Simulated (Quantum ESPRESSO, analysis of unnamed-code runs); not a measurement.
Entries from a set of simulations; values are calculated unless marked as measured. Some values are withheld and marked by numbers in brackets.

### GaN (F-43m):V_N-Be_Ga (−1), modes by finite differences (Quantum ESPRESSO)

The cell holds 53 atoms: 26 Ga, 26 N and 1 Be. Its edges and angles: a = 9.640 Å, b = 9.640 Å, c = 9.640 Å, α = 60.0°, β = 60.0°, γ = 60.0°. It derives from GaN. Nearest the centre at fractional (0.375, 0.542, 0.375): Be32 at 1.40 Å, N33 at 2.35 Å, N16 at 2.35 Å, N31 at 2.35 Å, Ga28 at 2.46 Å, Ga44 at 2.46 Å, Ga27 at 2.47 Å, Ga34 at 3.30 Å. The cell carries charge −1.

- method: Quantum ESPRESSO plane-wave DFT, PBE, GBRV 1.5 PBE potentials; relaxation of all atoms of a defect supercell at fixed charge in a uniform background (and 2 further levels or steps)
- program: Quantum ESPRESSO 7.5 and analysis of the unnamed code runs 0.2.0
- settings of one run: cutoff 612.256 eV, 323 bands, valence Be: 4.0, N: 5.0, Ga: 19.0 e, potential kinds Be: us, N: us, Ga: us
- cost: 25 runs, 38 min in all on 4 MPI ranks of Intel Xeon 6975P-C (Granite Rapids), shared host (the runs of this entry)
- notes: The cell carries charge −1 in a uniform background. Limits: harmonic modes at zero temperature, one cell at the zone centre, and PBE’s own bond lengths, which move frequencies by a few per cent; hydrogen in a bridge or a short hydrogen bond is strongly anharmonic, and modes on the outer displaced atoms depend on the cut.
- atoms displaced: 4
- highest modes: [1]
- highest mode lies on: [2]

**Question.** What are the withheld values?

[1] highest modes (BeGa26N26 (V_N-Be_Ga)): 714 (2 modes), 632, 591 (2 modes), 579 cm⁻¹. The highest mode lies at 714 cm⁻¹, with a share of 0.69 on Be32.
[2] highest mode lies on (BeGa26N26 (V_N-Be_Ga)): Be32, share 0.69. The highest mode lies at 714 cm⁻¹, with a share of 0.69 on Be32.

[Hosts, paths, dates, database ids (printed as entryN), source tags and the programs' standing remarks are cut or masked in the printed files.]
